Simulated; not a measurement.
# Calculated records

**I(V) of Cu(100) / 4.25 Å vacuum / Cu(100)**

The cell holds 28 atoms: 28 Cu. Cell: a = 2.556 Å, b = 2.556 Å, c = 65.244 Å, α = 90.0°, β = 90.0°, γ = 90.0°. It derives from Cu. Regions: left lead, 14 atoms (14 Cu); right lead, 14 atoms (14 Cu). Vacuum lies along c.

- method: plane-wave DFT, PBE, PAW files; density and current solved under bias between two reservoirs (Landauer), atoms on ideal sites; PAW set soft_1 (and 2 further levels or steps)
- program: unnamed code
- settings of one run: cutoff 420 eV, 8×8×1 k-mesh, Fermi-Dirac occupations, smearing width 0.1 eV, left face Cu(100), right face Cu(100), gap 4.25 A, plane to plane, PAW set soft 1
- cost: 2 runs, 39 min in all on 4 threads of Intel Xeon Platinum 8223CL at 3.00GHz (Skylake/Cascade Lake), shared host (the runs of this entry)
- notes: The program’s warnings: xc potential rough in thin density. On every other k-point the current differs by up to 1.4 % (at 0.6 V), a sign, though no proof, that the mesh serves.
- conductance at 0 V: 1.8e14 S/m²
- current density at 0.3 V: 5.33e13 A/m²
- current density at 0.6 V: 1.07e14 A/m²
- current density at 1 V: 1.80e14 A/m²
- current density at 1.5 V: 2.73e14 A/m²
- current density at 2 V: 3.77e14 A/m²
- voltage drop at 2 V: 1.82 V

The junction passes 3.8e14 A/m² at 2 V and has a conductance of 1.8e14 S/m² at 0 V. With 0.15 G0 per surface cell the junction lies between tunnelling and contact.

[Hosts, paths, dates, database ids (printed as entryN), source tags and the programs' standing remarks are cut or masked in the printed files.]
